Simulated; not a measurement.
# The stack of 1T-HfS2 under 1T-MgCl2, shifted by a third of the diagonal under a gate, part 2 of 4

Aim: charge, voltage and capacitance of the stack of 1T-HfS2 under 1T-MgCl2, shifted by a third of the diagonal in a field-effect set-up.

Plane-wave DFT, PBE-D3(BJ), built-in PAW.

So far. Step 2 (Relaxation): The lattice constant a goes from 3.650 to 3.619 Å.

**3. Gated layer, added electrons 0, start network**

The slab is cut off from its images along the normal. A charged sheet stands for each gate, the layer takes the opposite charge, and a barrier ahead of the sheet keeps electrons from leaking to it. The uncharged case sets the zero; a dense mesh is needed because few carriers fill a small part of the zone.

The cell differs from the one that the last finished run ended in (c 47.950 → 47.274 Å).

Input file input.yaml:

```yaml
crystal:
  lattice:
    - [3.6185127754, 0.0, 0.0]
    - [-1.8092563877, 3.1337239874, 0.0]
    - [0.0, 0.0, 47.2743535553]
  atoms:
    - { symbol: S, position: [0.6666666667, 0.3333333333, 0.40719753] }
    - { symbol: Hf, position: [0.0, 0.0, 0.4379730105] }
    - { symbol: S, position: [0.3333333333, 0.6666666667, 0.468689038] }
    - { symbol: Cl, position: [0.0, 0.0, 0.5343831411] }
    - { symbol: Mg, position: [0.3333333333, 0.6666666667, 0.5635210439] }
    - { symbol: Cl, position: [0.6666666667, 0.3333333333, 0.59280247] }
  periodic: [true, true, false]
  symmetry: { detect: true }
kpoints:
  mp_grid: { grid: [48, 48, 1] }
  band_path:
    path: [[0, 0, 0], [0.5, 0, 0], [0.33333333, 0.33333333, 0], [0, 0, 0]]
    npoints: 16
hamiltonian:
  xc: pbe
  dispersion: d3bj
scf:
  occupations: { method: fermi_dirac, width: 0.02585 }
  convergence: { dr2_threshold: 1.0e-10 }
output:
  forces: true
  eigenvalues: true
  dos: { projected: true, e_range: [-3, 3], de: 0.01 }
  write_potential: true
  write_density: true
  volumetric_format: npy
  elf: true
external_charges:
  - { charge: 0, barrier: 10, axis: 3, height: 32.524, sigma: 0.25 }
```

Started as:

```bash
> dft run input.yaml --threads 4 --pin off --max-ram 12288MiB --backend cpu --events-out ev --progress --plain --runs-dir out
```

Numbers of over 12 decimals in the logs are rounded to 6 here.

The log of the run:

```text
[...]
Crystal: 6 atoms, lattice volume = 536.064 Å³
Basis set: ecut = 420 eV, 10345 PW (Γ), exchange–correlation on 50×50×640 points (8 copies of the dense FFT grid, shifted against one another)
Bands: 38, of which v1, the nominal top of the filled ones, is band 31 counted from 1 (30 counted from 0)
Symmetry: 6 space group operations
[...]
k-points: 217 of 2304 (time reversal used)
[...]
SCF iter   1: F=—  HF=-21619.972108 eV  |F-HF|=—  |Δ(HF+E_count)|=         —  Δρ=6.42e-4  dr2=1.38e-2  ethr=1.77e-3  ⟨swp⟩=20.1  Hψ=69900  notcnv=0  defer=88
[...]
SCF iter  11: F=-21619.968306 eV  HF=-21619.968306 eV  |F-HF|=2.11e-10  |Δ(HF+E_count)|=  1.96e-10  Δρ=6.65e-8  dr2=1.59e-11  ethr=1.00e-12  ⟨swp⟩=27.7  Hψ=76240  notcnv=0
SCF 1 converged in 11 iterations: F = -21619.968306 eV  dr2 = 1.59e-11
[...]
NSCF: frozen V_eff on 49 k-points
SCF converged after 11 iterations
Free energy (F): -21619.968306 eV
[...]
Internal energy: -21619.968306 eV  (E = F + TS)
E sigma→0 (E₀):  -21619.968306 eV
Fermi energy:    -5.740826 eV
[...]
--- Forces (eV/Å), atoms and charges each counted from 1 ---
  atom   1  S      0.00000000    -0.00000000    -0.00023023
  atom   2  Hf    -0.00000000     0.00000000     0.00088534
  atom   3  S     -0.00000000     0.00000000     0.00032793
  atom   4  Cl    -0.00000000     0.00000000    -0.00035643
  atom   5  Mg     0.00000000    -0.00000000    -0.00021342
  atom   6  Cl     0.00000000    -0.00000000    -0.00049488
  external charge   1     0.00000000     0.00000000     0.00008177
  max |Σ_I F_I| component, the external charges' with the atoms': 7.40e-8 eV/Å
--- Band table (eV; the first three rows and the last of 217) ---
  k-point 0: bands = [... 27 lower, -8.2714, -7.1312, -6.3322, -6.3322, -4.2693, -4.2693, -3.5579, -2.0327, ... 3 higher]
  k-point 1: bands = [... 27 lower, -8.2728, -7.1200, -6.3698, -6.3468, -4.2630, -4.2513, -3.5478, -2.0160, ... 3 higher]
  k-point 2: bands = [... 27 lower, -8.2767, -7.0882, -6.4771, -6.3888, -4.2496, -4.1994, -3.5170, -1.9667, ... 3 higher]
  k-point 216: bands = [... 27 lower, -8.7589, -8.2271, -8.2216, -8.0819, -3.5048, -2.7222, -2.7156, -0.4828, ... 3 higher]
```

Run time: 3.6 min. Hardware: 4 threads of Arm Neoverse V1, shared host; peak memory 3 GiB; 14 min of CPU time.

Numbers from this step:

```yaml
gap_on_the_k_mesh: 1.214 eV
gap_along_the_path: 1.214 eV
smallest_direct_gap_along_the_path: 2.063 eV
gap_the_smaller_of_path_and_mesh: 1.214 eV
potential_beyond_the_upper_barrier_and_gate_less_the_barrier_from_the_fermi_level: 5.722 eV
```

Running mean over a fixed 2.5 Å (it still follows the layers) of the planar mean; beyond a gate it holds the 10 eV model barrier. Electron's electrostatic potential energy less the Fermi level against z:

```
z (Å)  electron's electrostatic potential energy less the Fermi level (eV)
    4                                                                 5.76
    6                                                                 5.76
    8                                                                 5.76
   10                                                                 5.76
   12                                                                 5.76
   14                                                                 5.76
   16                                                                 5.75
   18                                                                 2.75
   20                                                                -7.38
   22                                                                -4.63
   24                                                                 2.04
   26                                                                -5.40
   28                                                                -2.68
   30                                                                 5.30
   32                                                                 8.64
   34                                                                 15.6
   36                                                                 15.7
   38                                                                 15.7
   40                                                                 15.7
   42                                                                 15.7
```

The density of states has structure finer than the step of the table below, so its rows give means over 0.2 eV, whole bins alone (the curve runs from -3 to 2.62 eV). Peaks (eV: height): -2.92: 22.5, -2.71: 26.8, -2.68: 22.4, -2.55: 9.92, -1.90: 6.01, -1.05: 6.37, 1.50: 3.46.

Table of density of states by energy, zero at the Fermi level of the run, which the smearing sets inside the gap; means over each step:

energy (eV), density of states (states/eV a cell) and a bar:
```
     -2.8        8.5 ##########################
     -2.6        9.7 ##############################
     -2.4        1.8 #####
     -2.2        1.8 #####
     -2.0        2.9 #########
     -1.8        3.6 ###########
     -1.6        2.9 #########
     -1.4        1.9 ######
     -1.2        2.2 #######
     -1.0        1.9 ######
     -0.8        0.4 #
     -0.6        0.2 
     -0.4        0.0 
     -0.2        0.0 
      0.0        0.0 
      0.2        0.0 
      0.4        0.0 
      0.6        0.4 #
      0.8        1.1 ###
      1.0        1.2 ####
      1.2        1.3 ####
      1.4        1.8 #####
      1.6        2.1 #######
      1.8        1.7 #####
      2.0        1.5 #####
      2.2        1.5 ####
      2.4        1.3 ####
```

Projected DOS per atom over height of the atomic layer and energy from the Fermi level. Layers: S Hf S Cl Mg Cl from below.

Ten even steps from '0' (0.00 states/eV) to '9' (3.36 states/eV), each cell a mean:
```
030000
020000
030000
040000
040000
030000
020000
010000
000000
000000
000000
000000
000000
000000
303000
202000
303000
505000
202000
102000
525807
533809
```
Columns: height of the atomic layer (Å) from 19.2 to 28.0 (not evenly spaced); rows upwards: energy from the Fermi level (eV) from -2.98 to 2.62.

Electronic bands along the path, in eV, zero at the Fermi level of the run, which the smearing sets inside the gap:

```
  point  band 28  band 29  band 30  band 31  band 32  band 33  band 34  band 35
      Γ    -2.53    -1.39    -0.59    -0.59     1.47     1.47     2.18     3.71
halfway    -2.71    -2.64    -1.49    -1.14     1.05     2.76     3.09     4.48
      M    -2.90    -2.76    -1.91    -1.64     0.62     3.58     3.66     4.43
halfway    -2.93    -2.71    -2.51    -1.99     1.48     3.32     3.38     4.93
      K    -3.02    -2.49    -2.48    -2.34     2.24     3.02     3.03     5.26
halfway    -2.83    -2.57    -2.16    -1.19     1.80     2.06     3.55     4.44
      Γ    -2.53    -1.39    -0.59    -0.59     1.47     1.47     2.18     3.71
```

Electrostatic potential energy in the ca plane at fractional y = 0.000, with atoms of Hf and Cl within 0.2 Å of it. With pseudopotentials it is smooth inside the atoms' cores, unlike the true potential.

Values in eV, 5 rows by 16 columns, each cell a mean:
```
  0   0   0  -3 -28 -41 -11  -1  -2 -34 -22  -3  -2  -1   0   0
  0   0  -1  -4  -9 -13  -6  -2  -1  -5  -6  -6  -4  -1   0   0
  0   0  -1  -6  -6  -5  -7  -3  -1  -2  -6  -9  -6  -2   0   0
  0   0  -1  -3 -13 -21  -7  -2  -1 -10  -8  -5  -3  -1   0   0
  0   0   0  -4 -31 -44 -13  -1  -3 -40 -27  -3  -2   0   0   0
```
Columns run along c (16.0 Å, from fractional 0.33 to 0.67 of the cell; values clipped at the 3rd and 97th percentile), rows up along a (3.6 Å). Atoms in or near the plane, at fractional coordinates: Hf at (0.44, 0.00), Cl at (0.53, 0.00).

Valence density in the ca plane at fractional y = 0.000, with atoms of Hf and Cl within 0.2 Å of it. It is the smooth field of the valence electrons, not physical close to the nuclei.

Ten steps, logarithmic in the rise over the least value, from '0' (0 e/Å³) to '9' (30 e/Å³), each cell a mean:
```
00000000000000000000015898410000012333321000
00000000000000000000013564210000001233210000
00000000000000000001111121111000000111100001
00000000000000000011111101111100000000000011
00000000000000000011111101111100000000000011
00000000000000000001111111111100000011000011
00000000000000000000112333111000001222210000
00000000000000000000014776310000002344321000
00000000000000000000026998510000012422421000
```
Columns run along c (16.0 Å, from fractional 0.25 to 0.59 of the cell), rows up along a (3.6 Å). Atoms in or near the plane, at fractional coordinates: Hf at (0.44, 0.00), Cl at (0.53, 0.00).

ELF in the ca plane at fractional y = 0.000, with atoms of Hf and Cl within 0.2 Å of it. It is the smooth field of the valence electrons, not physical close to the nuclei.

Ten even steps from '0' (0.00) to '9' (0.88), each cell a mean:
```
00000000000169996100001799769961000000000000
00000001233136762233100489999841122210000000
00000013577521113677510147887411367653100000
00000136788863136888740002232101699875310000
00000146888863247888750000010001699986310000
00000125788742125788630024565201588864200000
00000012455323432455310279999621245431000000
00000000111158984111000599989851001000000000
00000000000179996100001799548961000000000000
```
Columns run along c (16.0 Å, from fractional 0.33 to 0.67 of the cell), rows up along a (3.6 Å). Atoms in or near the plane, at fractional coordinates: Hf at (0.44, 0.00), Cl at (0.53, 0.00).

The gap, the smaller of path and mesh, is 1.214 eV.

**4. Gated layer, added electrons -1×10¹³ per cm², start atoms**

input.yaml, the sections that differ from step 3:

```yaml
total_charge: 0.011339
kpoints:
  mp_grid: { grid: [48, 48, 1] }
output:
  forces: true
  eigenvalues: true
  write_potential: true
  write_density: true
  volumetric_format: npy
external_charges:
  - { charge: 0, barrier: 10, axis: 3, height: 32.524, sigma: 0.25 }
  - { charge: -0.011339, axis: 3, height: 34.024, sigma: 0.5 }
# crystal, hamiltonian, scf: as in step 3
```

The log of the run:

```text
[...]
Crystal: 6 atoms, lattice volume = 536.064 Å³
Basis set: ecut = 420 eV, 10345 PW (Γ), exchange–correlation on 50×50×640 points (8 copies of the dense FFT grid, shifted against one another)
Bands: 38, of which v1, the nominal top of the filled ones, is band 31 counted from 1 (30 counted from 0)
Symmetry: 6 space group operations
[...]
k-points: 217 of 2304 (time reversal used)
[...]
SCF iter   1: F=—  HF=-21621.082892 eV  |F-HF|=—  |Δ(HF+E_count)|=         —  Δρ=2.19e-2  dr2=4.09e0  ethr=3.10e-3  ⟨swp⟩=18.9  Hψ=68347  notcnv=0
[...]
SCF iter  15: F=-21619.889665 eV  HF=-21619.889665 eV  |F-HF|=5.82e-11  |Δ(HF+E_count)|=  6.55e-11  Δρ=2.60e-8  dr2=3.40e-12  ethr=1.00e-12  ⟨swp⟩=28.7  Hψ=74261  notcnv=0
SCF 1 converged in 15 iterations: F = -21619.889665 eV  dr2 = 3.40e-12
[...]
SCF converged after 15 iterations
Free energy (F): -21619.889665 eV
[...]
Internal energy: -21619.889166 eV  (E = F + TS)
E sigma→0 (E₀):  -21619.889416 eV
Entropy (-TS):   -0.000499 eV (-0.083 meV/atom)
Fermi energy:    -7.014589 eV
[...]
--- Forces (eV/Å), atoms and charges each counted from 1 ---
  atom   1  S      0.00000000    -0.00000000    -0.02192142
  atom   2  Hf     0.00000000     0.00000000     0.03797316
  atom   3  S     -0.00000000     0.00000000    -0.01310865
  atom   4  Cl    -0.00000000     0.00000000    -0.05265112
  atom   5  Mg     0.00000000     0.00000000     0.10131375
  atom   6  Cl     0.00000000    -0.00000000    -0.05064491
  external charge   1     0.00000000     0.00000000     0.00006610
  external charge   2     0.00000000     0.00000000    -0.00102588
  max |Σ_I F_I| component, the external charges' with the atoms': 1.02e-6 eV/Å
--- Band table (eV; the first three rows and the last of 217) ---
  k-point 0: bands = [... 27 lower, -8.5928, -7.7513, -6.9849, -6.9849, -4.9198, -4.9198, -4.2001, -2.3663, ... 3 higher]
  k-point 1: bands = [... 27 lower, -8.5943, -7.7406, -7.0225, -6.9995, -4.9136, -4.9019, -4.1901, -2.3491, ... 3 higher]
  k-point 2: bands = [... 27 lower, -8.5986, -7.7103, -7.1295, -7.0415, -4.9001, -4.8500, -4.1593, -2.2988, ... 3 higher]
  k-point 216: bands = [... 27 lower, -9.0640, -8.8766, -8.8547, -8.6991, -4.1537, -3.3681, -3.3641, -1.1060, ... 3 higher]
```

Wall time 4 min (4 threads); peak memory 3 GiB.

This step gave:

```
energy at zero smearing                                                             : -21619.8894 eV
potential beyond the upper barrier and gate, less the barrier, from the Fermi level : 7.652 eV
```

Force by atom:

```
atom  x (eV/Å)  y (eV/Å)  z (eV/Å)   size
  S1     0.000     0.000    -0.022  0.022
 Hf2     0.000     0.000     0.038  0.038
  S3     0.000     0.000    -0.013  0.013
 Cl4     0.000     0.000    -0.053  0.053
 Mg5     0.000     0.000     0.101  0.101
 Cl6     0.000     0.000    -0.051  0.051
```

Against the uncharged case this takes -1.93 V.

**5. Gated layer, added electrons -2×10¹³ per cm², start atoms**

input.yaml: that of step 4 with these lines changed.

```diff
@@ -14,3 +14,3 @@
   symmetry: { detect: true }
-total_charge: 0.011339
+total_charge: 0.022679
 kpoints:
@@ -31,2 +31,2 @@
   - { charge: 0, barrier: 10, axis: 3, height: 32.524, sigma: 0.25 }
-  - { charge: -0.011339, axis: 3, height: 34.024, sigma: 0.5 }
+  - { charge: -0.022679, axis: 3, height: 34.024, sigma: 0.5 }
```

The log of the run:

```text
[...]
Crystal: 6 atoms, lattice volume = 536.064 Å³
Basis set: ecut = 420 eV, 10345 PW (Γ), exchange–correlation on 50×50×640 points (8 copies of the dense FFT grid, shifted against one another)
Bands: 38, of which v1, the nominal top of the filled ones, is band 31 counted from 1 (30 counted from 0)
Symmetry: 6 space group operations
[...]
k-points: 217 of 2304 (time reversal used)
[...]
--- Band table (eV; the first three rows and the last of 217) ---
  k-point 0: bands = [... 27 lower, -8.9006, -8.3619, -7.6383, -7.6383, -5.5712, -5.5712, -4.8441, -2.7253, ... 3 higher]
  k-point 1: bands = [... 27 lower, -8.9022, -8.3519, -7.6758, -7.6529, -5.5649, -5.5532, -4.8340, -2.7076, ... 3 higher]
  k-point 2: bands = [... 27 lower, -8.9070, -8.3237, -7.7825, -7.6948, -5.5513, -5.5014, -4.8032, -2.6558, ... 3 higher]
  k-point 216: bands = [... 27 lower, -9.5388, -9.4804, -9.3609, -9.2748, -4.8033, -4.0150, -4.0135, -1.7326, ... 3 higher]
[key lines of the parts left out:]
SCF converged after 14 iterations
Free energy (F): -21619.796092 eV
Fermi energy:    -7.709709 eV
```

Elapsed: 4 min, on 4 threads; peak memory 3 GiB.

Against the uncharged case this takes -3.28 V.

**6. Gated layer, added electrons -4×10¹³ per cm², start atoms**

input.yaml: that of step 5 with these lines changed.

```diff
@@ -14,3 +14,3 @@
   symmetry: { detect: true }
-total_charge: 0.022679
+total_charge: 0.045358
 kpoints:
@@ -31,2 +31,2 @@
   - { charge: 0, barrier: 10, axis: 3, height: 32.524, sigma: 0.25 }
-  - { charge: -0.022679, axis: 3, height: 34.024, sigma: 0.5 }
+  - { charge: -0.045358, axis: 3, height: 34.024, sigma: 0.5 }
```

The log of the run:

```text
[...]
Crystal: 6 atoms, lattice volume = 536.064 Å³
Basis set: ecut = 420 eV, 10345 PW (Γ), exchange–correlation on 50×50×640 points (8 copies of the dense FFT grid, shifted against one another)
Bands: 38, of which v1, the nominal top of the filled ones, is band 31 counted from 1 (30 counted from 0)
Symmetry: 6 space group operations
[...]
k-points: 217 of 2304 (time reversal used)
[...]
--- Band table (eV; the first three rows and the last of 217) ---
  k-point 0: bands = [... 27 lower, -9.4977, -9.4977, -8.9445, -8.9445, -6.8736, -6.8736, -6.1333, -3.5846, ... 3 higher]
  k-point 1: bands = [... 27 lower, -9.4996, -9.4815, -8.9817, -8.9590, -6.8673, -6.8557, -6.1233, -3.5672, ... 3 higher]
  k-point 2: bands = [... 27 lower, -9.5051, -9.4617, -9.0876, -9.0008, -6.8537, -6.8039, -6.0925, -3.5193, ... 3 higher]
  k-point 216: bands = [... 27 lower, -10.7974, -10.7065, -10.1835, -9.9656, -6.1024, -5.3123, -5.3093, -3.0036, ... 3 higher]
[key lines of the parts left out:]
SCF converged after 18 iterations
Free energy (F): -21619.564870 eV
Fermi energy:    -9.084287 eV
```

Wall time 4.5 min (4 threads); peak memory 3 GiB; 18 min of CPU time.

Against the uncharged case this takes -5.97 V.

**7. Gated layer, added electrons -7×10¹³ per cm², start atoms**

input.yaml: that of step 6 with these lines changed.

```diff
@@ -14,3 +14,3 @@
   symmetry: { detect: true }
-total_charge: 0.045358
+total_charge: 0.079376
 kpoints:
@@ -31,2 +31,2 @@
   - { charge: 0, barrier: 10, axis: 3, height: 32.524, sigma: 0.25 }
-  - { charge: -0.045358, axis: 3, height: 34.024, sigma: 0.5 }
+  - { charge: -0.079376, axis: 3, height: 34.024, sigma: 0.5 }
```

The log of the run:

```text
[...]
Crystal: 6 atoms, lattice volume = 536.064 Å³
Basis set: ecut = 420 eV, 10345 PW (Γ), exchange–correlation on 50×50×640 points (8 copies of the dense FFT grid, shifted against one another)
Bands: 38, of which v1, the nominal top of the filled ones, is band 31 counted from 1 (30 counted from 0)
Symmetry: 6 space group operations
[...]
k-points: 217 of 2304 (time reversal used)
[...]
k-point 0: bands = [... 27 lower, -10.7369, -10.7369, -10.5531, -10.5531, -8.4808, -8.4808, -7.7347, -5.0945, ... 3 higher]
  k-point 1: bands = [... 27 lower, -10.7470, -10.7389, -10.5900, -10.5675, -8.4745, -8.4629, -7.7246, -5.0808, ... 3 higher]
  k-point 2: bands = [... 27 lower, -10.7746, -10.7448, -10.6946, -10.6091, -8.4609, -8.4111, -7.6938, -5.0640, ... 3 higher]
  k-point 216: bands = [... 27 lower, -12.3665, -12.2085, -11.5169, -11.1858, -7.7082, -6.9182, -6.9129, -4.6122, ... 3 higher]
[key lines of the parts left out:]
SCF converged after 24 iterations
Free energy (F): -21619.117810 eV
Fermi energy:    -10.716778 eV
```

Elapsed: 5 min, on 4 threads; peak memory 3 GiB.

Against the uncharged case this takes -9.22 V.

**8. Gated layer, added electrons -11×10¹³ per cm², start atoms**

input.yaml: that of step 7 with these lines changed.

```diff
@@ -14,3 +14,3 @@
   symmetry: { detect: true }
-total_charge: 0.079376
+total_charge: 0.124734
 kpoints:
@@ -31,2 +31,2 @@
   - { charge: 0, barrier: 10, axis: 3, height: 32.524, sigma: 0.25 }
-  - { charge: -0.079376, axis: 3, height: 34.024, sigma: 0.5 }
+  - { charge: -0.124734, axis: 3, height: 34.024, sigma: 0.5 }
```

The log of the run:

```text
[...]
Crystal: 6 atoms, lattice volume = 536.064 Å³
Basis set: ecut = 420 eV, 10345 PW (Γ), exchange–correlation on 50×50×640 points (8 copies of the dense FFT grid, shifted against one another)
Bands: 38, of which v1, the nominal top of the filled ones, is band 31 counted from 1 (30 counted from 0)
Symmetry: 6 space group operations
[...]
k-points: 217 of 2304 (time reversal used)
[...]
k-point 0: bands = [... 27 lower, -12.6234, -12.6234, -12.4869, -12.4869, -10.4148, -10.4148, -9.6684, -7.0203, ... 3 higher]
  k-point 1: bands = [... 27 lower, -12.6336, -12.6254, -12.5237, -12.5013, -10.4085, -10.3969, -9.6584, -7.0073, ... 3 higher]
  k-point 2: bands = [... 27 lower, -12.6619, -12.6316, -12.6275, -12.5427, -10.3948, -10.3451, -9.6275, -6.9956, ... 3 higher]
  k-point 216: bands = [... 27 lower, -14.2948, -14.1168, -13.4159, -13.0231, -9.6423, -8.8524, -8.8470, -6.5466, ... 3 higher]
[key lines of the parts left out:]
SCF converged after 25 iterations
Free energy (F): -21618.373438 eV
Fermi energy:    -12.642686 eV
```

Elapsed: 5.3 min, on 4 threads; peak memory 3 GiB.

Against the uncharged case this takes -13.08 V.

[end of part 2 of 4]

[Logs are printed without paths, hosts, clocks, repeated set-up lines and the standing remarks that a program may print on its own settings, such as how far it seeks lower states.]

[Hosts, paths, dates, database ids (printed as entryN), source tags and the programs' standing remarks are cut or masked in the printed files.]

[Maps of the electrostatic potential energy from the program leave out the sawtooth potential of an applied field or a dipole correction, so their vacuum need not be flat; planar profiles and work functions include it.]
